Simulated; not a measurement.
# Calculated records

### C(111) with CF3 on 25 % of the top atoms and H on the rest: bands and core levels

The cell holds 35 atoms: 3 F, 25 C and 7 H. Its edges and angles: a = 5.044 Å, b = 5.044 Å, c = 21.668 Å, α = 90.0°, β = 90.0°, γ = 60.0°. It derives from C. How the cell was made: terminated face; group: CF3; share of top atoms: 0.25; rest: H; oxygen in back bonds: 0; lower face: H. Regions: ad, 7 atoms (1 C, 3 F and 3 H); L1, 4 atoms (4 C); L2, 4 atoms (4 C); L3, 4 atoms (4 C); mid, 4 atoms (4 C); rest, 12 atoms (8 C and 4 H). Vacuum lies along c.

| Quantity | Value |
| --- | --- |
| method | DFT, PBE, plane-wave PAW, default files, scalar-relativistic |
| program | unnamed code |
| settings of one run | cutoff 420 eV, 6×6×1 k-mesh, Fermi-Dirac occupations, smearing width 0.02 eV, photon energies (21.2, 60, 1486.7, 5950) eV, gaussian fwhm 0.15 eV, lorentzian fwhm at zero 0.1 eV, lorentzian slope 0.03 eV per eV, sample temperature 300 K, light linear, emission gaussian fwhm 0.8 eV, emission angle 30 deg from the normal, DOS method Gaussian, spectral half width 0.15 eV, supercell matrix ([2, 0, 0], [0, 2, 0], [0, 0, 1]), paw, dipole on, PAW set soft 2 |
| cost | 2 runs, 8.6 min in all on 4 threads of Arm Neoverse N1, shared host (the runs of this entry) |
| notes | The program’s warnings: xc potential rough in thin density. Only the strongest levels a point were stored, too few to count surface states. The affinity uses the Kohn–Sham gap, which is too small, so the true affinity is lower and the true ionisation potential usually higher. |
| ionisation potential | 5.24 eV (upper face; lower face 3.72 eV) |
| electron affinity (Kohn–Sham) | 2.32 eV (slab's lowest empty level against the upper vacuum) |
| C core shifts among the listed atoms, from the last listed one | +0.00 to +4.90 eV |

The valence top of C(111) with CF3 on 25 % of the top atoms and H on the rest lies 5.24 eV (upper face; lower face 3.72 eV) below the vacuum and the lowest empty level 2.32 eV below the vacuum of the upper face. That empty level sits on the lower face (86 % of its weight), so it is a surface level and no edge of the bulk's conduction band; it lies 0.80 eV below the vacuum of that face.

[Hosts, paths, dates, database ids (printed as entryN), source tags and the programs' standing remarks are cut or masked in the printed files.]

[Maps of the electrostatic potential energy from the program leave out the sawtooth potential of an applied field or a dipole correction, so their vacuum need not be flat; work functions include it.]
